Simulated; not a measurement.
## The gap of C3N4 (graphitic carbon nitride, triazine, flat): a ladder of methods and an error budget

The study climbs from cheap functionals to G0W0 on C3N4 (graphitic carbon nitride, triazine, flat) and then asks what each convergence step is worth.

Main program and level: unnamed code; density functionals, hybrids, G0W0, plane waves, PAW.

## 1. The structure

The cell holds 7 atoms: 3 C and 4 N. Its edges and angles: a = 4.780 Å, b = 4.780 Å, c = 27.200 Å, α = 90.0°, β = 90.0°, γ = 120.0°. Vacuum lies along c.

Coordinates:

```cif
data_structure
_symmetry_space_group_name_H-M 'P 1'
_symmetry_Int_Tables_number 1
_cell_length_a 4.7800
_cell_length_b 4.7800
_cell_length_c 27.2000
_cell_angle_alpha 90.000
_cell_angle_beta 90.000
_cell_angle_gamma 120.000
_cell_volume 538.21
loop_
_atom_site_label
_atom_site_type_symbol
_atom_site_fract_x
_atom_site_fract_y
_atom_site_fract_z
_atom_site_occupancy
C1 C 0.16667 0.83333 0.50000 1
C2 C 0.66667 0.33333 0.50000 1
C3 C 0.66667 0.83333 0.50000 1
N4 N 0.33333 0.16667 0.50000 1
N5 N 0.33333 0.66667 0.50000 1
N6 N 0.83333 0.16667 0.50000 1
N7 N 0.83333 0.66667 0.50000 1
```

The start is a generated structure, not a measured one. The Coulomb interaction is cut off across the vacuum.

## 2. Relaxing the structure

Gaps follow bond lengths, so the structure is brought to rest first.

This step: DFT, PBE, plane waves, PAW; PAW set soft_1.

The input, input.yaml:

```yaml
crystal:
  lattice:
    - [4.78, 0.0, 0.0]
    - [-2.39, 4.1396014301, 0.0]
    - [0.0, 0.0, 27.2]
  atoms:
    - { symbol: C, position: [0.1666666667, 0.8333333333, 0.5] }
    - { symbol: C, position: [0.6666666667, 0.3333333333, 0.5] }
    - { symbol: C, position: [0.6666666667, 0.8333333333, 0.5] }
    - { symbol: "N", position: [0.3333333333, 0.1666666667, 0.5] }
    - { symbol: "N", position: [0.3333333333, 0.6666666667, 0.5] }
    - { symbol: "N", position: [0.8333333333, 0.1666666667, 0.5] }
    - { symbol: "N", position: [0.8333333333, 0.6666666667, 0.5] }
  periodic: [true, true, false]
kpoints:
  mp_grid: { grid: [6, 6, 1] }
hamiltonian:
  xc: pbe
  pseudopotentials: { kind: paw, paw: { folder: soft_1 } }
scf:
  occupations: { method: fermi_dirac, width: 0.02 }
relax:
  f_tol: 0.01
  max_steps: 100
  cell: {}
output:
  write_density: true
  write_potential: true
  elf: true
  volumetric_format: npy
```

Run with:

```sh
> dft run input.yaml --threads 4 --pin off --max-ram 17510MiB --backend cpu --events-out ev --progress --plain --runs-dir out
```

Numbers of over 12 decimals in the logs are rounded to 6 here.

What it wrote:

```text
Engine: dft, aarch64-unknown-linux-gnu
Pseudopotentials: kind: paw
Pseudopotential: C, paw, valence charge 4, recommended cutoff 420 eV (normal), soft_1/C.paw
Pseudopotential: N, paw, valence charge 5, recommended cutoff 420 eV (normal), soft_1/N.paw
Functional definition: PBE
  parameter kappa = 0.804
  parameter beta = 0.066725
  exchange = pbe_x(kappa = kappa, mu = beta*pi^2/3)
  correlation = pbe_c(beta = beta)
Crystal: 7 atoms, lattice volume = 538.214 Å³
Basis set: ecut = 420 eV, 10381 PW (Γ), exchange–correlation on 64×64×384 points (8 copies of the dense FFT grid, shifted against one another)
Bands: 23, of which v1, the nominal top of the filled ones, is band 16 counted from 1 (15 counted from 0)
Symmetry: 12 space group operations
Space group: P-6m2 (ITA 187), of the structure as read, at distance tolerance 8.1e-5 Å
k-points: 7 of 36 (time reversal used)
Non-local potential: C, projectors of the file, l = 0: 2, l = 1: 2, l = 2: 1
Non-local potential: N, projectors of the file, l = 0: 2, l = 1: 2, l = 2: 1
PAW form: soft (Blöchl's): semilocal exchange-correlation on the pseudo side does not see the compensation charge
PAW one-centre angular grid: C, 110 points (default); XC on 64 Gauss nodes
PAW one-centre angular grid: N, 110 points (default); XC on 64 Gauss nodes
Initial density: superposition of atomic densities (neutral atoms: chi_scale 0, normalization atom)
Initial wavefunctions: pseudopotential atomic-orbital guess
Functional: x = pbe(κ = 0.804, μ = 0.219515), c = pbe(β = 0.066725)
SCF iter   1: F=—  HF=-2289.539065 eV  |F-HF|=—  |Δ(HF+E_count)|=         —  Δρ=5.19e-2  dr2=1.31e1  ethr=3.10e-3  ⟨swp⟩=11.3  Hψ=1176  notcnv=0
preconditioner: auto → Resta (q_TF=auto, 1.704 Å⁻¹)  ε∞=1.3  [insulator: Δε(μ)=2.880 eV  Ē_g=16.207 eV  σ=0.020 eV  W_gap=1.00  n_scr=56 (ndim 8)  ℏωp=9.1 eV  f_vac=0.833  D(μ)=0.00/eV (n_scr^D=0)  ε∞_Penn≈1.3  vacuum switching on, ρ_ref=1.9e-2 e/Å³]
SCF iter   2: F=—  HF=-2286.380900 eV  |F-HF|=—  |Δ(HF+E_count)|=    3.16e0  Δρ=3.28e-2  dr2=4.10e0  ethr=3.10e-3  ⟨swp⟩=4.6  Hψ=494  notcnv=0  defer=15
SCF iter   3: F=—  HF=-2285.519103 eV  |F-HF|=—  |Δ(HF+E_count)|=   8.62e-1  Δρ=1.15e-2  dr2=5.09e-1  ethr=3.10e-3  ⟨swp⟩=3.4  Hψ=396  notcnv=0  defer=12
SCF iter   4: F=—  HF=-2285.409690 eV  |F-HF|=—  |Δ(HF+E_count)|=   1.09e-1  Δρ=4.71e-3  dr2=6.38e-2  ethr=1.59e-3  ⟨swp⟩=2.9  Hψ=329  notcnv=0  defer=12
SCF iter   5: F=—  HF=-2285.399273 eV  |F-HF|=—  |Δ(HF+E_count)|=   1.04e-2  Δρ=1.34e-3  dr2=2.96e-3  ethr=1.99e-4  ⟨swp⟩=3.3  Hψ=356  notcnv=0  defer=12
SCF iter   6: F=—  HF=-2285.399771 eV  |F-HF|=—  |Δ(HF+E_count)|=   4.97e-4  Δρ=2.39e-4  dr2=1.21e-4  ethr=9.26e-6  ⟨swp⟩=3.0  Hψ=306  notcnv=0  defer=12
[...]
SCF converged after 7 iterations
an eigenvalue changed by more than its tolerance at an iteration that met the thresholds in force, so the SCF went on 2 times, its first undamped step at iteration 6: the last check found none over its tolerance
Free energy (F): -2286.260072 eV
Harris-Foulkes:  -2286.260072 eV  (|F-HF|=2.73e-11)
Internal energy: -2286.260072 eV  (E = F + TS)
E sigma→0 (E₀):  -2286.260072 eV
Fermi energy:    -3.696658 eV
--- Per-component energies (eV) ---
  E_band       = -456.148482
  E_kinetic    = 780.592154
  E_local      = -30492.487576  (includes V_loc(G=0)·N_el)
  E_nonlocal   = 210.213672
  E_hartree    = 14809.396589
  E_xc         = -373.412309
  E_vxc        = -467.716157  (∫ρ·V_xc dr)
  E_paw        = -813.223536  (= ΣΔE_a)
  E_vpaw       = -105.547557  (= ΣTr[D̂ρ^β])
  E_aug_tail   = 0.003841  (compensation charges beyond the density's cutoff)
  E_ewald      = 13592.657093
  E_smearing   = -0.000000  (= −TS)
  E_closure    = 0.000000  (closes the sum)
  Σ components = -2286.260072   (vs F -2286.260072, Δ=0.00e0)
--- Forces (eV/Å), atoms counted from 1 ---
  atom   1  C      0.00033140     0.00019133     0.00000000
  atom   2  C      0.00000000    -0.00038267    -0.00000000
  atom   3  C     -0.00033140     0.00019133    -0.00000000
  atom   4  N      0.00036856    -0.00021279     0.00000000
  atom   5  N     -0.00000000     0.00042558     0.00000000
  atom   6  N     -0.00036856    -0.00021279    -0.00000000
  atom   7  N      0.00000000     0.00000000     0.00000000
  max |Σ_I F_I| component: 7.86e-16 eV/Å
--- 2D stress c σ (N/m, compression-positive) ---
        0.002618      -0.000000      -0.000000
       -0.000000       0.002618      -0.000000
       -0.000000      -0.000000       0.000000
  P = ½ c Tr σ = 0.0026 N/m
--- Band table (eV; the first three rows and the last of 7) ---
  k-point 0: bands = [... 12 lower, -8.1517, -7.1652, -4.5161, -4.5161, -2.8775, -2.8775, -0.9306 (-0.9306°), -0.2200 (-0.2258°), ... 3 higher]
  k-point 1: bands = [... 12 lower, -8.2134, -6.8902, -5.0596, -4.6233, -2.6931, -2.3839, -0.6881 (-0.6882°), 0.0232 (0.0174°), ... 3 higher]
  k-point 2: bands = [... 12 lower, -8.3288, -6.7323, -6.3939, -4.8440, -2.3145, -1.3321, 0.0145 (0.0145°), 0.7474 (0.7419°), ... 3 higher]
  k-point 6: bands = [... 12 lower, -7.9723, -7.9235, -6.2084, -5.5847, -2.4982, 0.0334, 1.6237 (1.6237°), 1.7952 (1.7951°), ... 3 higher]
  ° read free of the cell's end (the report's vacuum.weakly_bound_levels)
--- Relaxed structure (6 steps of the walk, 6 accepted, 1 SCFs on fresh bases) ---
  F+E_penalty+E_count = -2286.26007215 eV   max|allowed force component| = 4.256e-4 eV/Å   (the final SCF, on the basis selected at the relaxed cell)
  cell:  # Å, volume = 538.5901 Å³
    - [4.781668, 0, 0]
    - [-2.390834, 4.141046, 0]
    - [0, 0, 27.2]
  atoms:
    - { symbol: C, position: [0.186525, 0.843262, 0.5] }
    - { symbol: C, position: [0.656738, 0.313475, 0.5] }
    - { symbol: C, position: [0.656738, 0.843262, 0.5] }
    - { symbol: N, position: [0.336804, 0.163196, 0.5] }
    - { symbol: N, position: [0.336804, 0.673607, 0.5] }
    - { symbol: N, position: [0.826393, 0.163196, 0.5] }
    - { symbol: N, position: [0.833333, 0.666667, 0.5] }
```

Run time: 15 s. Hardware: 4 threads of Arm Neoverse V1, shared host; peak memory 0.71 GiB.

Relaxation path:

```
step  energy less that of the first step (eV)  largest force component (eV/Å)  volume (Å³)
   1                                   0.0000                          6.6114       538.21
   2                                  -0.7027                          2.7804       534.77
   3                                  -0.8584                          0.1431       536.17
   4                                  -0.8593                          0.1088       539.39
   5                                  -0.8600                          0.0172       538.52
   6                                  -0.8600                          0.0004       538.59
  7*                                  -0.8601                          0.0004       538.59
```

Relaxation steps marked * repeat the geometry before them on a plane-wave basis chosen anew for their cell, so energy and pressure can jump there.

The run keeps the 12 symmetry operations that it works with, so distortions that break them were not tested.

```
cell as run  before  after  change
      a (Å)   4.780  4.782  +0.0 %
      b (Å)   4.780  4.782  +0.0 %
```

The atoms that moved most (Å, along periodic axes as changes of fractional coordinates times the final cell, across vacuum about the mean position):

```
atom      dx      dy     dz  length
  C3  -0.071   0.041  0.000   0.082
  C1   0.071   0.041  0.000   0.082
  C2   0.000  -0.082  0.000   0.082
  N6  -0.025  -0.014  0.000   0.029
  N4   0.025  -0.014  0.000   0.029
  N5   0.000   0.029  0.000   0.029
```

Final coordinates:

```
C N
1.0
     4.78167    0.00000    0.00000
    -2.39083    4.14105    0.00000
     0.00000    0.00000   27.20000
C N
3 4
Cartesian
  -1.1242 3.4920 13.6000
  2.3908 1.2981 13.6000
  1.1242 3.4920 13.6000
  1.2203 0.6758 13.6000
  0.0000 2.7894 13.6000
  3.5614 0.6758 13.6000
  2.3908 2.7607 13.6000
```

## 3. PBE bands

The cheap functional maps the bands first; the places of the edges decide which points the dearer methods must see.

The cell differs from the one that the last finished run ended in (c 27.200 → 23.200 Å).

The input, input.yaml:

```yaml
crystal:
  lattice:
    - [4.7816677628, 0.0, 0.0]
    - [-2.3908338814, 4.141045755, 0.0]
    - [0.0, 0.0, 23.2]
  atoms:
    - { symbol: C, position: [0.1865246384, 0.8432623192, 0.5] }
    - { symbol: C, position: [0.6567376808, 0.3134753616, 0.5] }
    - { symbol: C, position: [0.6567376808, 0.8432623192, 0.5] }
    - { symbol: "N", position: [0.3368037031, 0.1631962969, 0.5] }
    - { symbol: "N", position: [0.3368037031, 0.6736074062, 0.5] }
    - { symbol: "N", position: [0.8263925938, 0.1631962969, 0.5] }
    - { symbol: "N", position: [0.8333333333, 0.6666666667, 0.5] }
  periodic: [true, true, false]
kpoints:
  mp_grid: { grid: [6, 6, 1] }
  band_path:
    path:
      - [0, 0, 0]
      - [0.5, 0, 0]
      - [0.3333333333333, 0.3333333333333, 0]
      - [0, 0, 0]
    npoints: 10
hamiltonian:
  xc: pbe
  pseudopotentials: { kind: paw, paw: { folder: soft_1 } }
scf:
  occupations: { method: fermi_dirac, width: 0.02 }
  n_extra_bands: 6
output:
  eigenvalues: true
  forces: true
  stress: true
  write_density: true
  write_potential: true
  elf: true
  volumetric_format: npy
```

What it wrote:

```text
[...]
Crystal: 7 atoms, lattice volume = 459.386 Å³
Basis set: ecut = 420 eV, 8879 PW (Γ), exchange–correlation on 64×64×320 points (8 copies of the dense FFT grid, shifted against one another)
Bands: 22, of which v1, the nominal top of the filled ones, is band 16 counted from 1 (15 counted from 0)
Symmetry: 12 space group operations
[...]
k-points: 7 of 36 (time reversal used)
[...]
SCF iter   1: F=—  HF=-2290.585877 eV  |F-HF|=—  |Δ(HF+E_count)|=         —  Δρ=5.71e-2  dr2=1.31e1  ethr=3.10e-3  ⟨swp⟩=11.4  Hψ=1163  notcnv=0
[...]
SCF iter   9: F=-2286.260259 eV  HF=-2286.260259 eV  |F-HF|=7.45e-9  |Δ(HF+E_count)|=   9.05e-8  Δρ=2.66e-6  dr2=1.84e-8  ethr=3.13e-10  ⟨swp⟩=25.1  Hψ=1940  notcnv=0
SCF 1 converged in 9 iterations: F = -2286.260259 eV  dr2 = 1.84e-8
[...]
NSCF: frozen V_eff on 31 k-points
[...]
SCF converged after 9 iterations
Free energy (F): -2286.260259 eV
[...]
Internal energy: -2286.260259 eV  (E = F + TS)
E sigma→0 (E₀):  -2286.260259 eV
Fermi energy:    -3.696714 eV
[...]
--- Forces (eV/Å), atoms counted from 1 ---
  atom   1  C      0.00028245     0.00016307     0.00000000
  atom   2  C     -0.00000000    -0.00032614     0.00000000
  atom   3  C     -0.00028245     0.00016307     0.00000000
  atom   4  N      0.00034800    -0.00020092     0.00000000
  atom   5  N     -0.00000000     0.00040184     0.00000000
  atom   6  N     -0.00034800    -0.00020092     0.00000000
  atom   7  N      0.00000000     0.00000000     0.00000000
  max |Σ_I F_I| component: 6.66e-16 eV/Å
--- 2D stress c σ (N/m, compression-positive) ---
        0.003068       0.000000       0.000000
        0.000000       0.003068       0.000000
        0.000000       0.000000       0.000000
  P = ½ c Tr σ = 0.0031 N/m
--- Band table (eV; the first three rows and the last of 7) ---
  k-point 0: bands = [... 12 lower, -8.1519, -7.1654, -4.5162, -4.5162, -2.8775, -2.8775, -0.9303 (-0.9306°), -0.2100 (-0.2248°), ... 2 higher]
  k-point 1: bands = [... 12 lower, -8.2134, -6.8902, -5.0596, -4.6234, -2.6931, -2.3840, -0.6878 (-0.6882°), 0.0332 (0.0184°), ... 2 higher]
  k-point 2: bands = [... 12 lower, -8.3288, -6.7324, -6.3940, -4.8442, -2.3145, -1.3321, 0.0148 (0.0145°), 0.7570 (0.7429°), ... 2 higher]
  k-point 6: bands = [... 12 lower, -7.9724, -7.9236, -6.2084, -5.5848, -2.4982, 0.0333, 1.6237 (1.6237°), 1.7953 (1.7951°), ... 2 higher]
  ° read free of the cell's end (the report's vacuum.weakly_bound_levels)
```

Run time: 6 s. Hardware: 4 threads; peak memory 0.66 GiB; 23 s of CPU time.

This step gave:

```yaml
filled_bands: 16
gap: 1.639 eV
valence_top_at: Γ
conduction_bottom_at: Γ
least_direct_gap: 1.639 eV
cell_height: 23.20 Å
thickness_between_outer_atoms: 0 Å
ionisation_potential_top_face: 4.516 eV
electron_affinity_top_face: 2.877 eV
```

The gap is direct, at Γ.

Electronic bands along the path, in eV, zero at the top of the highest nominally filled band:

```
  point  band 13  band 14  band 15  band 16  band 17  band 18  band 19  band 20
      Γ    -3.64    -2.65     0.00     0.00     1.64     1.64     3.59     4.31
halfway    -3.76    -2.27    -1.15    -0.22     2.01     2.64     4.13     4.85
      M    -3.87    -3.04    -2.19    -0.44     2.40     3.80     5.43     5.94
halfway    -4.07    -3.03    -1.91    -0.75     2.17     4.18     5.65     6.10
      K    -3.46    -3.41    -1.69    -1.07     2.02     4.55     6.14     6.31
halfway    -3.90    -2.14    -1.37    -0.39     1.99     3.00     4.30     5.03
      Γ    -3.64    -2.65     0.00     0.00     1.64     1.64     3.59     4.31
```

ELF in the ca plane at fractional y = 0.163, with atoms of N within 0.2 Å of it. It is the smooth field of the valence electrons, not physical close to the nuclei.

Ten even steps from '0' (0.00) to '9' (0.89), each cell a mean:
```
00000000000000000025899996200000000000000000
00000000000000000136874686310000000000000000
00000000000000000025752575200000000000000000
00000000000000000013688863100000000000000000
00000000000000000002567752000000000000000000
00000000000000000002466642000000000000000000
00000000000000000013688863100000000000000000
00000000000000000024764674200000000000000000
00000000000000000136862586310000000000000000
00000000000000000026898996310000000000000000
00000000000000000013688863100000000000000000
00000000000000000000112110000000000000000000
00000000000000000001356541000000000000000000
```
Columns run along c (16.0 Å, from fractional 0.16 to 0.84 of the cell), rows up along a (4.8 Å). Atoms in or near the plane, at fractional coordinates: N at (0.50, 0.34), N at (0.50, 0.83).

Electrostatic potential energy in the ca plane at fractional y = 0.163, with atoms of N within 0.2 Å of it. With pseudopotentials it is smooth inside the atoms' cores, unlike the true potential.

Values in eV, 7 rows by 16 columns, each cell a mean:
```
  0   0   0   0   0   0   0 -10 -19   0   0   0   0   0   0   0
  0   0   0   0   0   0   0 -13 -23  -1   0   0   0   0   0   0
  0   0   0   0   0   0  -1  -8 -16  -2   0   0   0   0   0   0
  0   0   0   0   0   0   0  -9 -18  -1   0   0   0   0   0   0
  0   0   0   0   0   0   0 -14 -24  -1   0   0   0   0   0   0
  0   0   0   0   0   0   0  -4  -9   0   0   0   0   0   0   0
  0   0   0   0   0   0   0   0   0   1   0   0   0   0   0   0
```
Columns run along c (16.0 Å, from fractional 0.16 to 0.84 of the cell; values clipped at the 3rd and 97th percentile), rows up along a (4.8 Å). Atoms in or near the plane, at fractional coordinates: N at (0.50, 0.34), N at (0.50, 0.83).

## 4. r2SCAN

The meta-GGA depends on the orbitals through the kinetic-energy density, which usually opens the gap somewhat.

This step: DFT, r2SCAN, plane waves, PAW; PAW set soft_1.

Edit input.yaml of step 3 so:

```diff
@@ -17,13 +17,9 @@
   band_path:
-    path:
-      - [0, 0, 0]
-      - [0.5, 0, 0]
-      - [0.3333333333333, 0.3333333333333, 0]
-      - [0, 0, 0]
-    npoints: 10
+    path: [[0.0, 0.0, 0.0], [0.5, 0.0, 0.0], [0.3333333333, 0.3333333333, 0.0]]
+    npoints: 1
 hamiltonian:
-  xc: pbe
+  xc: r2scan
   pseudopotentials: { kind: paw, paw: { folder: soft_1 } }
 scf:
-  occupations: { method: fermi_dirac, width: 0.02 }
+  occupations: { method: fixed }
   n_extra_bands: 6
@@ -33,5 +29 @@
   stress: true
-  write_density: true
-  write_potential: true
-  elf: true
-  volumetric_format: npy
```

What it wrote:

```text
[...]
Crystal: 7 atoms, lattice volume = 459.386 Å³
Basis set: ecut = 500 eV, 11587 PW (Γ), exchange–correlation on 144×144×720 points (64 copies of the dense FFT grid, shifted against one another)
Bands: 22, of which v1, the nominal top of the filled ones, is band 16 counted from 1 (15 counted from 0)
Symmetry: 12 space group operations
[...]
k-point 1: bands = [... 12 lower, -8.4743, -7.1772, -5.3924, -4.9431, -2.5799, -2.2534, -0.3094 (-0.3108°), 0.3105 (0.2337°), ... 2 higher]
  k-point 2: bands = [... 12 lower, -8.5932, -6.9999, -6.7811, -5.1797, -2.1791, -1.1405, 0.4020 (0.4007°), 1.0386 (0.9636°), ... 2 higher]
  k-point 6: bands = [... 12 lower, -8.4623, -8.3473, -6.4467, -5.9441, -2.3625, 0.3071, 2.0470 (2.0467°), 2.2196 (2.2190°), ... 2 higher]
  ° read free of the cell's end (the report's vacuum.weakly_bound_levels)
[key lines of the parts left out:]
SCF converged after 9 iterations
Free energy (F): -2291.624943 eV
Fermi energy:    -4.827503 eV
P = ½ c Tr σ = -2.1373 N/m
```

The job ended after 9.1 s (4 threads; peak memory 1.4 GiB).

This step gave:

```
gap                             : 2.053 eV
valence top at                  : Γ
conduction bottom at            : Γ
least direct gap                : 2.053 eV
ionisation potential (top face) : 4.827 eV
electron affinity (top face)    : 2.775 eV
```

The gap stands +0.41 eV against PBE.

(Part 1 of 3 ends here.)

[Paths, hosts, dates, memory and timing lines, banners, echoed tables and standing remarks are left out of the program output.]

[Logs are printed without paths, hosts, clocks, repeated set-up lines and the standing remarks that a program may print on its own settings, such as how far it seeks lower states.]

[Runs of the session that timed out or met a known fault of the program may be left out.]

[Cells called generated may have been cut or substituted from an entry of the Crystallography Open Database or the Materials Project.]

[Hosts, paths, dates, database ids (printed as entryN), source tags and the programs' standing remarks are cut or masked in the printed files.]
